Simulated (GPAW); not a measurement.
**zinc-blende (AlAs)₁₋ₓ(InAs)ₓ at x = 0.875: the As K absorption edge**

What does the As K edge look like in zinc-blende (AlAs)₁₋ₓ(InAs)ₓ at x = 0.875?

Program: GPAW 26.7.0. Level of theory: X-ray absorption from dipole matrix elements to empty bands, plane-wave PAW PBE. Results are calculated unless marked as measured.

This is a report of a sequence of runs, with most program output left out.

## (1) The structure

The cell holds 16 atoms: 1 Al, 8 As and 7 In. Cell: a = 8.497 Å, b = 8.497 Å, c = 8.497 Å, α = 60.0°, β = 60.0°, γ = 60.0°. 16-atom zinc-blende cell, 7 of 8 Al sites taken by In at random, lattice constants typed for the ends and interpolated (Vegard).

## (2) Relaxation

Bond lengths around the absorber set the edge shape, so the atoms are relaxed before any spectrum.

The input, relax.py:

```python
import numpy as np
from ase import Atoms
from ase.parallel import parprint, paropen
from gpaw import GPAW, PW, FermiDirac, Mixer, MixerDif, setup_paths
from ase.optimize import BFGS

atoms = Atoms('AlAsInAsInAsInAsInAsInAsInAsInAs',
    cell=[[0, 6.008375, 6.008375],
     [6.008375, 0, 6.008375],
     [6.008375, 6.008375, 0]],
    scaled_positions=[[0.999819, 0.003515, 0.000564],
     [0.123395, 0.124488, 0.125402],
     [0.999656, 0.000315, 0.498764],
     [0.125111, 0.125572, 0.621247],
     [0.001135, 0.502437, 0.001662],
     [0.126771, 0.625339, 0.127074],
     [0.000526, 0.501131, 0.499835],
     [0.128647, 0.624478, 0.627129],
     [0.499715, 0.99983, 0.001928],
     [0.62787, 0.124969, 0.125475],
     [0.499133, 0.001677, 0.502505],
     [0.625545, 0.127336, 0.626456],
     [0.499879, 0.497974, 0.999633],
     [0.625419, 0.624178, 0.126489],
     [0.497526, 0.49778, 0.501922],
     [0.624027, 0.624833, 0.627061]],
    pbc=True)
atoms.calc = GPAW(legacy_gpaw=True, mode=PW(400, force_complex_dtype=True), xc='PBE', setups={},
    kpts={'size': (3, 3, 3), 'gamma': True}, occupations=FermiDirac(0.08),
    charge=0, mixer=Mixer(0.1, 5, 50), maxiter=150,
    convergence={'density': 0.0001, 'eigenstates': 1e-6}, txt='relax.txt')
steps = []
opt = BFGS(atoms, logfile='-')
opt.attach(lambda: steps.append([atoms.get_potential_energy(), float(np.linalg.norm(atoms.get_forces(), axis=1).max())]))
done = opt.run(fmax=0.05, steps=30)
out = dict(done=bool(done), steps=steps, frac=atoms.get_scaled_positions().tolist())
import json
with paropen('out.json', 'w') as f:
    json.dump(out, f)
```

Command:

```
$ OMP_NUM_THREADS=1 mpirun -n 4 gpaw python relax.py
```

It took 2.8 min on 4 MPI ranks of Intel Xeon Platinum 8488C (Sapphire Rapids), shared host; peak memory 0.39 GiB; 11 min of CPU time.

In 4 steps the energy fell by 280 meV (energies extrapolated to zero smearing) and the largest force to 0.040 eV/Å. Atom 4 (As; the text counts from 1, the script from 0) is among those that moved most, by 0.13 Å.

## (3) Ground state of the crystal

The ground state comes first: it tells whether the system has a gap, which decides how the excited electron is treated.

The input, scf.py:

```python
import numpy as np
from ase import Atoms
from ase.parallel import parprint, paropen
from gpaw import GPAW, PW, FermiDirac, Mixer, MixerDif, setup_paths
from gpaw.test import gen
setup_paths.insert(0, '.')
gen('As', name='nch1s', xcname='PBE', corehole=(1, 0, 0), write_xml=True)
from gpaw.mpi import world
world.barrier()

atoms = Atoms('AlAsInAsInAsInAsInAsInAsInAsInAs',
    cell=[[0, 6.008375, 6.008375],
     [6.008375, 0, 6.008375],
     [6.008375, 6.008375, 0]],
    scaled_positions=[[0.0009534, 0.0016256, 0.9983306],
     [0.1196854, 0.1210905, 0.1188886],
     [0.0007561, 0.0004448, 0.4985575],
     [0.1193916, 0.120459, 0.6402032],
     [0.0008763, 0.5008248, 0.0030893],
     [0.1203658, 0.643076, 0.1208279],
     [0.0003006, 0.5003779, 0.5009121],
     [0.1252773, 0.6247552, 0.6271972],
     [0.499295, 0.99995, 0.0033567],
     [0.6422982, 0.1186004, 0.1213066],
     [0.4992919, 0.0013142, 0.5012496],
     [0.6250164, 0.1250094, 0.6273837],
     [0.5003289, 0.4983395, 0.0007182],
     [0.62531, 0.6244232, 0.1256338],
     [0.5001681, 0.4999391, 0.5003341],
     [0.6248012, 0.6256312, 0.6251201]],
    pbc=True)
atoms.calc = calc = GPAW(legacy_gpaw=True, mode=PW(400, force_complex_dtype=True), xc='PBE', setups={1: 'nch1s'},
    kpts={'size': (2, 2, 2), 'gamma': True}, occupations=FermiDirac(0.05),
    charge=0, mixer=Mixer(0.1, 5, 50), maxiter=150,
    convergence={'density': 0.0001, 'eigenstates': 1e-6}, txt='scf.txt')
energy = atoms.get_potential_energy() + calc.get_reference_energy()
ef = calc.get_fermi_level()
out = dict(energy=energy, fermi=ef, forces=atoms.get_forces().tolist())
parprint(f'all-electron energy {energy:.4f} eV, Fermi level {ef:.4f} eV')
ev = np.array([[calc.get_eigenvalues(k, s) for k in range(len(calc.get_ibz_k_points()))] for s in range(calc.get_number_of_spins())])
out['homo'], out['lumo'], out['counts'] = ev[ev < ef].max(), ev[ev > ef].min(), sorted(set((ev < ef).sum((0, 2)).tolist()))
out['filled'] = (ev[:, 0] < ef).sum(1).tolist()
import json
with paropen('out.json', 'w') as f:
    json.dump(out, f)
```

Command:

```
$ OMP_NUM_THREADS=1 mpirun -n 4 gpaw python scf.py
```

It took 33 s on 4 MPI ranks; peak memory 0.37 GiB; 2.2 min of CPU time.

The mesh shows no gap, so the system is treated as a metal and the core electron is put at the Fermi level (neutral cell).

## (4) Reference energy of the cell

The photon energy needs a difference of total energies, so the cell and mesh of the coming hole run are first run without a hole.

Changes to scf.py since step 3:

```diff
@@ -32,3 +32,3 @@
 atoms.calc = calc = GPAW(legacy_gpaw=True, mode=PW(400, force_complex_dtype=True), xc='PBE', setups={1: 'nch1s'},
-    kpts={'size': (2, 2, 2), 'gamma': True}, occupations=FermiDirac(0.05),
+    kpts={'size': (3, 3, 3), 'gamma': True}, occupations=FermiDirac(0.1),
     charge=0, mixer=Mixer(0.1, 5, 50), maxiter=150,
```

The job ended after 56 s (4 MPI ranks; peak memory 0.38 GiB).

Reference energy: -1618518.654 eV with the cores included.

## (5) Spectrum with XCH, As atom 2

The holes are 8.5 Å apart. In GPAW the data set carries the hole's charge, so charge=0 means a charged cell and charge=-1 a neutral one. The excited electron is kept in the cell, where it fills the lowest empty states and screens the hole. After the field has converged, empty bands are computed with the density fixed and the dipole matrix elements are summed.

The absorber has 1 Al at 2.49 Å and 3 In at 2.64 Å (distorted tetrahedral).

The input, xas.py:

```python
import numpy as np
from ase import Atoms
from ase.parallel import parprint, paropen
from gpaw import GPAW, PW, FermiDirac, Mixer, MixerDif, setup_paths
from gpaw.test import gen
setup_paths.insert(0, '.')
gen('As', name='fch1s', xcname='PBE', corehole=(1, 0, 1), write_xml=True)
from gpaw.mpi import world
world.barrier()

atoms = Atoms('AlAsInAsInAsInAsInAsInAsInAsInAs',
    cell=[[0, 6.008375, 6.008375],
     [6.008375, 0, 6.008375],
     [6.008375, 6.008375, 0]],
    scaled_positions=[[0.0009534, 0.0016256, 0.9983306],
     [0.1196854, 0.1210905, 0.1188886],
     [0.0007561, 0.0004448, 0.4985575],
     [0.1193916, 0.120459, 0.6402032],
     [0.0008763, 0.5008248, 0.0030893],
     [0.1203658, 0.643076, 0.1208279],
     [0.0003006, 0.5003779, 0.5009121],
     [0.1252773, 0.6247552, 0.6271972],
     [0.499295, 0.99995, 0.0033567],
     [0.6422982, 0.1186004, 0.1213066],
     [0.4992919, 0.0013142, 0.5012496],
     [0.6250164, 0.1250094, 0.6273837],
     [0.5003289, 0.4983395, 0.0007182],
     [0.62531, 0.6244232, 0.1256338],
     [0.5001681, 0.4999391, 0.5003341],
     [0.6248012, 0.6256312, 0.6251201]],
    pbc=True)
atoms.calc = calc = GPAW(legacy_gpaw=True, mode=PW(400, force_complex_dtype=True), xc='PBE', setups={1: 'fch1s'},
    kpts={'size': (3, 3, 3), 'gamma': True}, occupations=FermiDirac(0.1),
    charge=-1, mixer=Mixer(0.1, 5, 50), maxiter=150,
    convergence={'density': 0.0001, 'eigenstates': 1e-6}, txt='scf.txt')
energy = atoms.get_potential_energy() + calc.get_reference_energy()
ef = calc.get_fermi_level()
out = dict(energy=energy, fermi=ef, forces=atoms.get_forces().tolist())
parprint(f'all-electron energy {energy:.4f} eV, Fermi level {ef:.4f} eV')
ev = np.array([[calc.get_eigenvalues(k, s) for k in range(len(calc.get_ibz_k_points()))] for s in range(calc.get_number_of_spins())])
out['homo'], out['lumo'], out['counts'] = ev[ev < ef].max(), ev[ev > ef].min(), sorted(set((ev < ef).sum((0, 2)).tolist()))
out['filled'] = (ev[:, 0] < ef).sum(1).tolist()

from ase.units import Ha
from gpaw.xas import dipole_matrix_elements
nb = int(calc.get_number_of_electrons() / 2) + 221
top, nb = nb, nb + 8 + nb // 12
nscf = calc.fixed_density(kpts={'size': (4, 4, 4), 'gamma': True}, nbands=nb,
    convergence={'bands': top, 'eigenstates': 5e-3}, maxiter=60, txt='nscf.txt')
cell = atoms.cell.array
ops = [cell.T @ U.T @ np.linalg.inv(cell.T) for U in nscf.wfs.kd.symmetry.op_scc]
E = np.arange(-6, 30, 0.1)
fwhm = np.interp(E, [4, 25], [2.14, 3.5])
Y, X, zero, highest = 0, 0, 1e9, 1e9
for spin in range(nscf.get_number_of_spins()):
    wfs = nscf.wfs
    mine = wfs.bd.get_slice()  # this rank's bands
    A = dipole_matrix_elements(wfs.setups[1])
    eps = np.zeros((wfs.kd.nibzkpts, nb))
    d = np.zeros((3, A.shape[1], wfs.kd.nibzkpts, nb), complex)
    for kpt in wfs.kpt_u:
        if kpt.s == spin and 1 in kpt.P_ani:
            eps[kpt.k, mine] = kpt.eps_n * Ha
            d[:, :, kpt.k, mine] = (kpt.weight * wfs.nspins / 2) ** 0.5 * np.inner(A, kpt.P_ani[1])
    world.sum(eps)
    world.sum(d)
    T = np.einsum('amkn,bmkn->abkn', d, d.conj()).real
    T = sum(np.einsum('ai,ijkn,bj->abkn', R, T, R) for R in ops) / len(ops)
    empty = eps > ef
    zero, highest = min(zero, eps[empty].min()), min(highest, eps[:, top - 1].min())
    lines = [(eps, T, empty)] if spin == 0 else lines + [(eps, T, empty)]
for eps, T, empty in lines:
    f = np.einsum('aakn->akn', T).reshape(3, -1)
    x = eps.ravel() - zero
    w = np.interp(x, E, fwhm) / 2.35482
    g = np.exp(-0.5 * ((E[:, None] - x) / w) ** 2) / (w * (2 * np.pi) ** 0.5)
    Y = Y + (f * empty.ravel()) @ g.T
    X = X + (f * ~empty.ravel()) @ g.T
out.update(E=E.round(2).tolist(), xas=Y.tolist(), xes=X.tolist(), zero=zero, valid=highest - zero, nk=len(eps), nb=nb)
for i in range(0, len(E), 10):
    parprint(f'{E[i]:7.2f}', *(f'{v:10.3e}' for v in Y[:, i]))
import json
with paropen('out.json', 'w') as f:
    json.dump(out, f)
```

Command:

```
$ OMP_NUM_THREADS=1 mpirun -n 4 gpaw python xas.py
```

Elapsed: 6.7 min, on 4 MPI ranks; peak memory 1 GiB; 27 min of CPU time.

The As K spectrum, As atom 2, excited-electron core hole (neutral cell) (energy from the lowest empty level; intensity scaled to a mean of 1 over the first 20 eV):

```
E (eV)  intensity
  -2.0       0.02
  -1.4       0.08
  -0.8       0.26
  -0.2       0.58
   0.4       0.94
   1.0       1.19
   1.6       1.29
   2.2       1.36
   2.8       1.44
   3.4       1.45
   4.0       1.40
   4.6       1.37
   5.2       1.36
   5.8       1.30
   6.4       1.21
   7.0       1.11
   7.6       0.99
   8.2       0.85
   8.8       0.73
   9.4       0.68
  10.0       0.72
  10.6       0.78
  11.2       0.84
  11.8       0.86
  12.4       0.86
  13.0       0.85
  13.6       0.85
  14.2       0.86
  14.8       0.87
  15.4       0.86
  16.0       0.84
  16.6       0.81
  17.2       0.81
  17.8       0.84
  18.4       0.88
  19.0       0.91
  19.6       0.93
  20.2       0.94
  20.8       0.96
  21.4       0.97
  22.0       0.97
  22.6       0.95
  23.2       0.91
  23.8       0.85
  24.4       0.79
  25.0       0.77
  25.6       0.77
  26.2       0.81
  26.8       0.86
  27.4       0.92
  28.0       0.97
```

Main maxima below 27 eV (height): 3.2 eV (1.46), 15.0 eV (0.87) and 21.8 eV (0.97). A K edge sees empty p states on the absorber.

The energy difference (zero at 11902 eV) isn't read as a photon energy: for so heavy an absorber the terms left out (the hole's spin, the functional's error) amount to tens of eV or more.

## (6) Reference energy of the cell

The absorbing element, whose data set is made anew, changes for the next run, so it gets a reference energy of its own.

Changes to scf.py since step 4:

```diff
@@ -6,3 +6,3 @@
 setup_paths.insert(0, '.')
-gen('As', name='nch1s', xcname='PBE', corehole=(1, 0, 0), write_xml=True)
+gen('Al', name='nch1s', xcname='PBE', corehole=(1, 0, 0), write_xml=True)
 from gpaw.mpi import world
@@ -31,3 +31,3 @@
     pbc=True)
-atoms.calc = calc = GPAW(legacy_gpaw=True, mode=PW(400, force_complex_dtype=True), xc='PBE', setups={1: 'nch1s'},
+atoms.calc = calc = GPAW(legacy_gpaw=True, mode=PW(400, force_complex_dtype=True), xc='PBE', setups={0: 'nch1s'},
     kpts={'size': (3, 3, 3), 'gamma': True}, occupations=FermiDirac(0.1),
```

Command:

```
$ OMP_NUM_THREADS=1 mpirun -n 4 gpaw python scf.py
```

Run time: 60 s. Hardware: 4 MPI ranks; peak memory 0.38 GiB.

Reference energy: -1618518.654 eV with the cores included.

## (7) Spectrum with XCH, Al atom 1

The holes are 8.5 Å apart. The excited electron is kept in the cell, where it fills the lowest empty states and screens the hole. After the field has converged, empty bands are computed with the density fixed and the dipole matrix elements are summed.

The absorber has 4 As at 2.48 Å (tetrahedral).

Changes to xas.py since step 5:

```diff
@@ -6,3 +6,3 @@
 setup_paths.insert(0, '.')
-gen('As', name='fch1s', xcname='PBE', corehole=(1, 0, 1), write_xml=True)
+gen('Al', name='fch1s', xcname='PBE', corehole=(1, 0, 1), write_xml=True)
 from gpaw.mpi import world
@@ -31,3 +31,3 @@
     pbc=True)
-atoms.calc = calc = GPAW(legacy_gpaw=True, mode=PW(400, force_complex_dtype=True), xc='PBE', setups={1: 'fch1s'},
+atoms.calc = calc = GPAW(legacy_gpaw=True, mode=PW(400, force_complex_dtype=True), xc='PBE', setups={0: 'fch1s'},
     kpts={'size': (3, 3, 3), 'gamma': True}, occupations=FermiDirac(0.1),
@@ -52,3 +52,3 @@
 E = np.arange(-6, 30, 0.1)
-fwhm = np.interp(E, [4, 25], [2.14, 3.5])
+fwhm = np.interp(E, [4, 25], [0.9, 3.5])
 Y, X, zero, highest = 0, 0, 1e9, 1e9
@@ -57,3 +57,3 @@
     mine = wfs.bd.get_slice()  # this rank's bands
-    A = dipole_matrix_elements(wfs.setups[1])
+    A = dipole_matrix_elements(wfs.setups[0])
     eps = np.zeros((wfs.kd.nibzkpts, nb))
@@ -61,5 +61,5 @@
     for kpt in wfs.kpt_u:
-        if kpt.s == spin and 1 in kpt.P_ani:
+        if kpt.s == spin and 0 in kpt.P_ani:
             eps[kpt.k, mine] = kpt.eps_n * Ha
-            d[:, :, kpt.k, mine] = (kpt.weight * wfs.nspins / 2) ** 0.5 * np.inner(A, kpt.P_ani[1])
+            d[:, :, kpt.k, mine] = (kpt.weight * wfs.nspins / 2) ** 0.5 * np.inner(A, kpt.P_ani[0])
     world.sum(eps)
```

Command:

```
$ OMP_NUM_THREADS=1 mpirun -n 4 gpaw python xas.py
```

Run time: 6.7 min. Hardware: 4 MPI ranks; peak memory 0.99 GiB; 27 min of CPU time.

The Al K spectrum, Al atom 1, excited-electron core hole (neutral cell) (energy from the lowest empty level; intensity scaled to a mean of 1 over the first 20 eV):

```
E (eV)  intensity
  -2.0       0.00
  -1.4       0.00
  -0.8       0.04
  -0.2       0.59
   0.4       1.36
   1.0       1.53
   1.6       1.17
   2.2       1.46
   2.8       2.60
   3.4       1.73
   4.0       1.19
   4.6       0.91
   5.2       1.03
   5.8       0.99
   6.4       0.88
   7.0       0.92
   7.6       1.01
   8.2       1.11
   8.8       1.21
   9.4       1.25
  10.0       1.16
  10.6       1.01
  11.2       0.84
  11.8       0.67
  12.4       0.56
  13.0       0.51
  13.6       0.56
  14.2       0.65
  14.8       0.74
  15.4       0.76
  16.0       0.72
  16.6       0.67
  17.2       0.68
  17.8       0.73
  18.4       0.79
  19.0       0.82
  19.6       0.83
  20.2       0.84
  20.8       0.86
  21.4       0.88
  22.0       0.88
  22.6       0.86
  23.2       0.84
  23.8       0.82
  24.4       0.81
  25.0       0.80
  25.6       0.78
  26.2       0.74
  26.8       0.71
  27.4       0.68
  28.0       0.66
```

Main maxima below 24 eV (height): 1.0 eV (1.53), 2.8 eV (2.60), 5.4 eV (1.05), 9.3 eV (1.26), 15.2 eV (0.76) and 21.8 eV (0.88). 

The total-energy difference is 1571.90 eV. One term is added: -13.99 eV, since the hole is spin-paired here and a spin-polarised one costs that much less in the free atom (computed apart). The photon energy is then 1557.91 eV. The tabulated edge of the element is 1559 eV. The functional leaves an error of a few eV in such absolute values.

## (8) Outcome

| Item | Value |
| --- | --- |
| absorber and edge | As K, atom 2 of the ground-state input (counted from 1) |
| surroundings | 1 Al at 2.49 Å and 3 In at 2.64 Å (distorted tetrahedral) |
| highest intensity below 24 eV | 3.2 eV above the zero, height 1.46 |

In words: The As K edge of atom 2, with 1 Al at 2.49 Å and 3 In at 2.64 Å (distorted tetrahedral), has its highest intensity of the first 24 eV at 3.2 eV above the zero, 1.5 times the mean level of the first 20 eV (Gaussian full width 2.14 eV up to 4 eV, rising linearly to 3.5 eV at 25 eV). The script folds with a Gaussian, whereas the core hole's own line is a Lorentzian, so the onset is too steep and the first peak too high.

[Logs are printed without paths, hosts, clocks, repeated set-up lines and the standing remarks that a program may print on its own settings, such as how far it seeks lower states.]

[Hosts, paths, dates, database ids (printed as entryN), source tags and the programs' standing remarks are cut or masked in the printed files.]

[Lists of maxima count a maximum above −3 eV only where it reaches 4 % of the highest in the window and stands out from its surroundings by 2 % of it (1.5 % where it reaches 55 %); shoulders and weaker maxima are passed over, and of the rest the first, up to two pre-edge ones and the few strongest are named.]
